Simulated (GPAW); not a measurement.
# Work function of 1T-GeS2 monolayer at several levels

Wanted: work functions and dipole of 1T-GeS2 monolayer, with the cost of each level. Where a layer proves gapped, the work function hangs on where the smearing puts the Fermi level, and the band edges take its place.

Main program and level: GPAW 26.7.0; GPAW, PAW setups; layer in a repeated cell with vacuum, relaxation of atoms and in-plane cell, in the first sound run; inputs show where later runs differ.

### 1. Starting point

The cell holds 3 atoms: 2 S and 1 Ge. Its edges and angles: a = 3.450 Å, b = 3.450 Å, c = 19.789 Å, α = 90.0°, β = 90.0°, γ = 120.0°. Vacuum lies along c.

Coordinates:

```cif
data_structure
_symmetry_space_group_name_H-M 'P 1'
_symmetry_Int_Tables_number 1
_cell_length_a 3.4500
_cell_length_b 3.4500
_cell_length_c 19.7889
_cell_angle_alpha 90.000
_cell_angle_beta 90.000
_cell_angle_gamma 120.000
_cell_volume 203.98
loop_
_atom_site_label
_atom_site_type_symbol
_atom_site_fract_x
_atom_site_fract_y
_atom_site_fract_z
_atom_site_occupancy
S1 S 0.66667 0.33333 0.45480 1
Ge2 Ge 0.00000 0.00000 0.50000 1
S3 S 0.33333 0.66667 0.54520 1
```

### 2. Relaxing the atoms

The atoms are relaxed first, since the surface dipole, and with it the work function, follows the positions of the outer layers.

run.py

```python
import json
import numpy as np
from ase import Atoms
from ase.filters import FrechetCellFilter
from ase.optimize import BFGS
from gpaw import GPAW, PW

slab = Atoms(
    ['S', 'Ge', 'S'],
    positions=[
        [1.72500, 0.99593, 9.00000],
        [0.00000, 0.00000, 9.89443],
        [-0.00000, 1.99186, 10.78885]],
    cell=[[3.45, 0.0, 0.0], [-1.725, 2.98779, 0.0], [0.0, 0.0, 19.7889]],
    pbc=[True, True, True])

slab.calc = GPAW(mode=PW(600), xc='PBE', kpts={'size': (9, 9, 1), 'gamma': True},
                 occupations={'name': 'fermi-dirac', 'width': 0.05}, nbands='200%',
                 convergence={'density': 1e-05}, maxiter=200,
                 symmetry={'tolerance': 1e-3}, txt='slab.txt')
result = {}
# The in-plane cell is free; stress needs a cell that repeats along all three vectors
path = []
opt = BFGS(FrechetCellFilter(slab, mask=[1, 1, 0, 0, 0, 1]), maxstep=0.2)
opt.attach(lambda: path.append((slab.get_potential_energy(), slab.positions.tolist(), slab.get_forces().tolist())))
result['relaxed'] = bool(opt.run(fmax=0.02, steps=45))
result['path'] = path
result['cell'] = slab.cell.tolist()
print('in-plane lattice', slab.cell.cellpar().round(4)[[0, 1, 5]])
energy = slab.get_potential_energy()
fermi = slab.calc.get_fermi_level()
v = slab.calc.get_electrostatic_potential().mean((0, 1)) - fermi
n = slab.calc.get_pseudo_density().mean((0, 1))
L = slab.cell[2, 2]
z = np.arange(len(v)) * L / len(v)
low, high = slab.positions[:, 2].min(), slab.positions[:, 2].max()
below, above = np.interp([low - 6.8, high + 6.8], z, v)
slopes = [np.interp(x, z, np.gradient(v, z)) for x in (low - 6.8, high + 6.8)]
eps = np.array([[slab.calc.get_eigenvalues(k, s) for k in range(len(slab.calc.get_ibz_k_points()))]
                for s in range(slab.calc.get_number_of_spins())]) - fermi
top, bottom = eps[eps < 0].max(), eps[eps > 0].min()
dipole = slab.get_dipole_moment()[2]
print(f'energy {energy:.4f} eV, Fermi level {fermi:.4f} eV, dipole {dipole:.5f} e A')
print(f'potential 6.8 A off the faces, from the Fermi level: lower {below:.4f} eV, upper {above:.4f} eV')
print(f'slope of the potential there: lower {slopes[0]:.5f}, upper {slopes[1]:.5f} eV/A')
print(f'nearest levels on the mesh: {top:.4f} and {bottom:.4f} eV')
print('magnetic moment', round(slab.get_magnetic_moment(), 3))
result.update(energy=energy, fermi=fermi, dipole=dipole, below=below, above=above, slopes=slopes, edges=[top, bottom],
              z=z.tolist(), v=v.tolist(), n=n.tolist(), positions=slab.positions.tolist(),
              forces=slab.get_forces(apply_constraint=False).tolist(), moments=slab.get_magnetic_moments().tolist())
json.dump(result, open('result.json', 'w'))
```

The run is started by

```sh
> OMP_NUM_THREADS=1 OPENBLAS_NUM_THREADS=1 python run.py
```

The log of the run:

```text
Step          Energy          fmax
BFGS:    0       -9.974455        6.486766
BFGS:    1      -11.597424        4.272623
BFGS:    2      -12.739254        1.842253
BFGS:    3      -12.941526        0.943115
BFGS:    4      -13.023267        1.144098
BFGS:    5      -13.104204        1.232520
BFGS:    6      -13.206144        1.011084
BFGS:    7      -13.296080        0.575805
BFGS:    8      -13.339730        0.080093
BFGS:    9      -13.340699        0.002234
in-plane lattice [  3.4424   3.4424 120.    ]
energy -13.3407 eV, Fermi level -2.7103 eV, dipole 0.00017 e A
potential 6.8 A off the faces, from the Fermi level: lower 6.0551 eV, upper 6.0564 eV
slope of the potential there: lower -0.00049, upper -0.00032 eV/A
nearest levels on the mesh: -0.4144 and 0.4008 eV
magnetic moment 0.0
```

Elapsed: 3.1 min, on 1 thread of Arm Neoverse V2, shared host; peak memory 0.32 GiB.

This step gave:

```yaml
dipole_along_the_normal: 1.67e-4 e·Å
levels_nearest_the_fermi_level_on_the_mesh: -0.4144, 0.4008 eV from the Fermi level
```

The electrostatic potential energy of an electron (without an applied field's), less the Fermi level, planar mean by z:

```csv
z (Å),"electrostatic potential energy of an electron (without an applied field's), less the Fermi level, planar mean (eV)"
0.0,6.06
0.5,6.06
1.0,6.06
1.5,6.06
2.0,6.05
2.5,6.05
3.0,6.05
3.5,6.05
4.0,6.05
4.5,6.05
5.0,6.05
5.5,6.05
6.0,6.03
6.5,5.96
7.0,5.64
7.5,4.07
8.0,-2.78
8.5,-15.3
9.0,-6.26
9.5,-8.96
10.0,-14.5
10.5,-5.73
11.0,-10.5
11.5,-11.4
12.0,1.26
12.5,5.03
13.0,5.84
13.5,6.01
14.0,6.05
14.5,6.06
15.0,6.06
15.5,6.06
16.0,6.06
16.5,6.06
17.0,6.06
17.5,6.06
18.0,6.06
18.5,6.06
19.0,6.06
19.5,6.06
```

Pseudo valence density, planar mean against z:

```csv
z (Å),"pseudo valence density, planar mean (e/Å³)"
4,2.3e-6
5,4.5e-5
6,9.7e-4
7,0.0232
8,0.308
9,0.437
10,0.0959
11,0.430
12,0.216
13,0.0120
14,5.2e-4
15,2.4e-5
```

The relaxation lowered the energy of the cell by 3.37 eV (energies extrapolated to zero smearing; the optimiser's log prints free energies). The largest force left on a free atom is 0.0014 eV/Å.

### 3. Plane waves, PBE

The work function is the vacuum plateau of the electrostatic potential less the Fermi level; a dipole layer lets the two faces have plateaus of their own.

This step: GPAW, PAW setups; slab in vacuum (GPAW 26.7.0).

The cell differs from the one that the last finished run ended in (c 19.789 → 20.794 Å).

run.py: that of step 2 with these lines changed.

```diff
@@ -3,4 +3,2 @@
 from ase import Atoms
-from ase.filters import FrechetCellFilter
-from ase.optimize import BFGS
 from gpaw import GPAW, PW
@@ -10,21 +8,14 @@
     positions=[
-        [1.72500, 0.99593, 9.00000],
-        [0.00000, 0.00000, 9.89443],
-        [-0.00000, 1.99186, 10.78885]],
-    cell=[[3.45, 0.0, 0.0], [-1.725, 2.98779, 0.0], [0.0, 0.0, 19.7889]],
-    pbc=[True, True, True])
+        [1.72118, 0.99373, 9.00000],
+        [-0.00000, -0.00000, 10.39709],
+        [0.00000, 1.98745, 11.79418]],
+    cell=[[3.44236, 0.0, 0.0], [-1.72118, 2.98118, 0.0], [0.0, 0.0, 20.7942]],
+    pbc=[True, True, False])
 
-slab.calc = GPAW(mode=PW(600), xc='PBE', kpts={'size': (9, 9, 1), 'gamma': True},
+slab.calc = GPAW(mode=PW(400), xc='PBE', kpts={'size': (9, 9, 1), 'gamma': True},
                  occupations={'name': 'fermi-dirac', 'width': 0.05}, nbands='200%',
                  convergence={'density': 1e-05}, maxiter=200,
+                 poissonsolver={'dipolelayer': 'xy'},
                  symmetry={'tolerance': 1e-3}, txt='slab.txt')
 result = {}
-# The in-plane cell is free; stress needs a cell that repeats along all three vectors
-path = []
-opt = BFGS(FrechetCellFilter(slab, mask=[1, 1, 0, 0, 0, 1]), maxstep=0.2)
-opt.attach(lambda: path.append((slab.get_potential_energy(), slab.positions.tolist(), slab.get_forces().tolist())))
-result['relaxed'] = bool(opt.run(fmax=0.02, steps=45))
-result['path'] = path
-result['cell'] = slab.cell.tolist()
-print('in-plane lattice', slab.cell.cellpar().round(4)[[0, 1, 5]])
 energy = slab.get_potential_energy()
```

The log of the run:

```text
energy -13.3153 eV, Fermi level -2.8728 eV, dipole 0.00046 e A
potential 6.8 A off the faces, from the Fermi level: lower 6.0552 eV, upper 6.0586 eV
slope of the potential there: lower -0.00010, upper 0.00010 eV/A
nearest levels on the mesh: -0.4150 and 0.4013 eV
magnetic moment 0.0
```

Run time: 8.8 s. Hardware: 1 thread; peak memory 0.2 GiB.

This step gave:

```
dipole along the normal                    : 4.56e-4 e·Å
levels nearest the Fermi level on the mesh : -0.4150, 0.4013 eV from the Fermi level
upper work function                        : 6.059 eV
lower work function                        : 6.055 eV
upper ionisation energy                    : 6.474 eV
```

The electrostatic potential energy of an electron (without an applied field's), less the Fermi level, planar mean by z:

```csv
z (Å),"electrostatic potential energy of an electron (without an applied field's), less the Fermi level, planar mean (eV)"
0.0,6.06
0.5,6.06
1.0,6.06
1.5,6.06
2.0,6.06
2.5,6.06
3.0,6.06
3.5,6.06
4.0,6.05
4.5,6.05
5.0,6.05
5.5,6.05
6.0,6.05
6.5,6.04
7.0,5.97
7.5,5.64
8.0,4.09
8.5,-2.74
9.0,-15.3
9.5,-6.35
10.0,-8.91
10.5,-14.6
11.0,-5.82
11.5,-10.4
12.0,-11.4
12.5,1.19
13.0,5.03
13.5,5.84
14.0,6.01
14.5,6.05
15.0,6.06
15.5,6.06
16.0,6.06
16.5,6.06
17.0,6.06
17.5,6.06
18.0,6.06
18.5,6.06
19.0,6.06
19.5,6.06
20.0,6.06
20.5,6.06
```

The pseudo valence density, planar mean by z:

```csv
z (Å),"pseudo valence density, planar mean (e/Å³)"
0.00,1.7e-6
0.65,-1.7e-6
1.08,-1.7e-6
1.73,1.7e-6
2.17,1.7e-6
2.82,-1.6e-6
3.25,-1.6e-6
3.90,1.9e-6
4.55,9.3e-7
4.98,7.4e-6
5.63,6.7e-5
6.06,2.5e-4
6.71,0.00187
7.15,0.00731
7.80,0.0563
8.45,0.289
8.88,0.341
9.53,0.435
9.96,0.355
10.61,0.179
11.05,0.408
11.70,0.370
12.13,0.357
12.78,0.107
13.43,0.0145
13.86,0.00370
14.51,4.9e-4
14.95,1.3e-4
15.60,1.9e-5
16.03,6.1e-6
16.68,-8.7e-7
17.33,1.7e-6
17.76,1.7e-6
18.41,-1.7e-6
18.84,-1.7e-6
19.49,1.7e-6
19.93,1.7e-6
20.58,-1.7e-6
```

The layer is gapped, so the Fermi level lies somewhere inside the gap, set by smearing and numerics, and these work functions are no property of the material; the band edges below the vacuum level are. The potential is flat to 1.0e-4 eV/Å where it is read, so the vacuum is wide enough.

### 4. Self-consistent run: xc = "RPBE"

The same geometry under RPBE, to see how far the functional moves the levels against the vacuum.

run.py: that of step 3 with these lines changed.

```diff
@@ -14,3 +14,3 @@
 
-slab.calc = GPAW(mode=PW(400), xc='PBE', kpts={'size': (9, 9, 1), 'gamma': True},
+slab.calc = GPAW(mode=PW(400), xc='RPBE', kpts={'size': (9, 9, 1), 'gamma': True},
                  occupations={'name': 'fermi-dirac', 'width': 0.05}, nbands='200%',
```

The log of the run:

```text
energy -12.3877 eV, Fermi level -2.7630 eV, dipole 0.00045 e A
potential 6.8 A off the faces, from the Fermi level: lower 5.9467 eV, upper 5.9501 eV
slope of the potential there: lower -0.00010, upper 0.00010 eV/A
nearest levels on the mesh: -0.4567 and 0.4428 eV
magnetic moment 0.0
```

It took 9.1 s on 1 thread; peak memory 0.19 GiB.

Numbers from this step:

| Item | Value |
| --- | --- |
| dipole along the normal | 4.53e-4 e·Å |
| levels nearest the Fermi level on the mesh | -0.4567, 0.4428 eV from the Fermi level |
| upper work function | 5.950 eV |
| lower work function | 5.947 eV |
| upper ionisation energy | 6.407 eV |

Electrostatic potential energy of an electron (without an applied field's), less the Fermi level, planar mean against z:

z (Å), electrostatic potential energy of an electron (without an applied field's), less the Fermi level, planar mean (eV) and a bar from the least value:
```
      0.0        5.9 ##############################
      0.5        5.9 ##############################
      1.0        5.9 ##############################
      1.5        5.9 ##############################
      2.0        5.9 ##############################
      2.5        5.9 ##############################
      3.0        5.9 ##############################
      3.5        5.9 ##############################
      4.0        5.9 ##############################
      4.5        5.9 ##############################
      5.0        5.9 ##############################
      5.5        5.9 ##############################
      6.0        5.9 ##############################
      6.5        5.9 ##############################
      7.0        5.9 ##############################
      7.5        5.5 #############################
      8.0        4.0 ###########################
      8.5       -2.8 ##################
      9.0      -15.4 
      9.5       -6.5 #############
     10.0       -9.0 #########
     10.5      -14.7 #
     11.0       -5.9 #############
     11.5      -10.5 #######
     12.0      -11.5 #####
     12.5        1.1 #######################
     13.0        4.9 #############################
     13.5        5.7 ##############################
     14.0        5.9 ##############################
     14.5        5.9 ##############################
     15.0        5.9 ##############################
     15.5        5.9 ##############################
     16.0        5.9 ##############################
     16.5        5.9 ##############################
     17.0        5.9 ##############################
     17.5        5.9 ##############################
     18.0        6.0 ##############################
     18.5        6.0 ##############################
     19.0        6.0 ##############################
     19.5        6.0 ##############################
     20.0        6.0 ##############################
     20.5        5.9 ##############################
```

Pseudo valence density, planar mean against z:

```csv
z (Å),"pseudo valence density, planar mean (e/Å³)"
5.0,9.2e-6
5.5,4.9e-5
6.0,2.3e-4
6.5,0.00100
7.0,0.00483
7.5,0.0232
8.0,0.104
8.5,0.306
9.0,0.356
9.5,0.436
10.0,0.325
10.5,0.103
11.0,0.396
11.5,0.434
12.0,0.347
12.5,0.218
13.0,0.0556
13.5,0.0120
14.0,0.00257
14.5,5.4e-4
15.0,1.2e-4
15.5,2.7e-5
```

Force by atom:

```csv
atom,x (eV/Å),y (eV/Å),z (eV/Å),size
S1,0.000,0.000,-0.129,0.129
Ge2,0.000,0.000,0.000,0.000
S3,0.000,0.000,0.129,0.129
```

The highest filled level lies 0.457 eV under the Fermi level, so the ionisation energy from the upper face is 5.950 + 0.457 = 6.407 eV, against 6.474 eV in the base run.

### 5. Self-consistent run: xc = "revPBE"

The same geometry under revPBE, to see how far the functional moves the levels against the vacuum.

run.py: that of step 4 with these lines changed.

```diff
@@ -14,3 +14,3 @@
 
-slab.calc = GPAW(mode=PW(400), xc='RPBE', kpts={'size': (9, 9, 1), 'gamma': True},
+slab.calc = GPAW(mode=PW(400), xc='revPBE', kpts={'size': (9, 9, 1), 'gamma': True},
                  occupations={'name': 'fermi-dirac', 'width': 0.05}, nbands='200%',
```

The log of the run:

```text
energy -12.4975 eV, Fermi level -2.7717 eV, dipole 0.00045 e A
potential 6.8 A off the faces, from the Fermi level: lower 5.9481 eV, upper 5.9515 eV
slope of the potential there: lower -0.00010, upper 0.00010 eV/A
nearest levels on the mesh: -0.4463 and 0.4325 eV
magnetic moment 0.0
```

Wall time 8.8 s (1 thread); peak memory 0.2 GiB.

This step gave:

- dipole along the normal: 4.54e-4 e·Å
- levels nearest the Fermi level on the mesh: -0.4463, 0.4325 eV from the Fermi level
- upper work function: 5.952 eV
- lower work function: 5.948 eV
- upper ionisation energy: 6.398 eV

The highest filled level lies 0.446 eV under the Fermi level, so the ionisation energy from the upper face is 5.952 + 0.446 = 6.398 eV, against 6.474 eV in the base run.

### 6. OptPBE vdW: xc = "optPBE-vdW"

The same geometry under optPBE-vdW, to see how far the functional moves the levels against the vacuum (the van der Waals functionals take revPBE setups).

run.py: that of step 5 with these lines changed.

```diff
@@ -14,3 +14,3 @@
 
-slab.calc = GPAW(mode=PW(400), xc='revPBE', kpts={'size': (9, 9, 1), 'gamma': True},
+slab.calc = GPAW(mode=PW(400), xc='optPBE-vdW', kpts={'size': (9, 9, 1), 'gamma': True},
                  occupations={'name': 'fermi-dirac', 'width': 0.05}, nbands='200%',
```

The log of the run:

```text
energy -35.5879 eV, Fermi level -3.0400 eV, dipole 0.00045 e A
potential 6.8 A off the faces, from the Fermi level: lower 6.2680 eV, upper 6.2714 eV
slope of the potential there: lower -0.00010, upper 0.00010 eV/A
nearest levels on the mesh: -0.4299 and 0.4158 eV
magnetic moment 0.0
```

Run time: 15 s. Hardware: 1 thread; peak memory 0.32 GiB.

This step gave:

* levels nearest the Fermi level on the mesh: -0.4299, 0.4158 eV from the Fermi level
* upper work function: 6.271 eV
* lower work function: 6.268 eV
* upper ionisation energy: 6.701 eV

The highest filled level lies 0.430 eV under the Fermi level, so the ionisation energy from the upper face is 6.271 + 0.430 = 6.701 eV, against 6.474 eV in the base run.

### 7. Self-consistent run: xc = "LDA"

The same geometry under LDA, to see how far the functional moves the levels against the vacuum.

run.py: that of step 6 with these lines changed.

```diff
@@ -14,3 +14,3 @@
 
-slab.calc = GPAW(mode=PW(400), xc='optPBE-vdW', kpts={'size': (9, 9, 1), 'gamma': True},
+slab.calc = GPAW(mode=PW(400), xc='LDA', kpts={'size': (9, 9, 1), 'gamma': True},
                  occupations={'name': 'fermi-dirac', 'width': 0.05}, nbands='200%',
```

The log of the run:

```text
energy -15.1562 eV, Fermi level -3.1335 eV, dipole 0.00046 e A
potential 6.8 A off the faces, from the Fermi level: lower 6.3120 eV, upper 6.3154 eV
slope of the potential there: lower -0.00011, upper 0.00011 eV/A
nearest levels on the mesh: -0.3339 and 0.3208 eV
magnetic moment 0.0
```

The job ended after 8.8 s (1 thread; peak memory 0.19 GiB).

This step gave:

- dipole along the normal: 4.63e-4 e·Å
- levels nearest the Fermi level on the mesh: -0.3339, 0.3208 eV from the Fermi level
- upper work function: 6.315 eV
- lower work function: 6.312 eV
- upper ionisation energy: 6.649 eV

Table of electrostatic potential energy of an electron (without an applied field's), less the Fermi level, planar mean by z:

z (Å), electrostatic potential energy of an electron (without an applied field's), less the Fermi level, planar mean (eV) and a bar from the least value:
```
      0.0        6.3 ##############################
      0.5        6.3 ##############################
      1.0        6.3 ##############################
      1.5        6.3 ##############################
      2.0        6.3 ##############################
      2.5        6.3 ##############################
      3.0        6.3 ##############################
      3.5        6.3 ##############################
      4.0        6.3 ##############################
      4.5        6.3 ##############################
      5.0        6.3 ##############################
      5.5        6.3 ##############################
      6.0        6.3 ##############################
      6.5        6.3 ##############################
      7.0        6.2 ##############################
      7.5        5.9 #############################
      8.0        4.3 ###########################
      8.5       -2.5 ##################
      9.0      -15.1 
      9.5       -6.1 #############
     10.0       -8.6 #########
     10.5      -14.2 #
     11.0       -5.5 #############
     11.5      -10.1 #######
     12.0      -11.2 #####
     12.5        1.4 #######################
     13.0        5.3 #############################
     13.5        6.1 ##############################
     14.0        6.3 ##############################
     14.5        6.3 ##############################
     15.0        6.3 ##############################
     15.5        6.3 ##############################
     16.0        6.3 ##############################
     16.5        6.3 ##############################
     17.0        6.3 ##############################
     17.5        6.3 ##############################
     18.0        6.3 ##############################
     18.5        6.3 ##############################
     19.0        6.3 ##############################
     19.5        6.3 ##############################
     20.0        6.3 ##############################
     20.5        6.3 ##############################
```

The highest filled level lies 0.334 eV under the Fermi level, so the ionisation energy from the upper face is 6.315 + 0.334 = 6.649 eV, against 6.474 eV in the base run.

(Part 1 of 2 ends here.)

[Logs are printed without paths, hosts, clocks, repeated set-up lines and the standing remarks that a program may print on its own settings, such as how far it seeks lower states.]

[Hosts, paths, dates, database ids (printed as entryN), source tags and the programs' standing remarks are cut or masked in the printed files.]
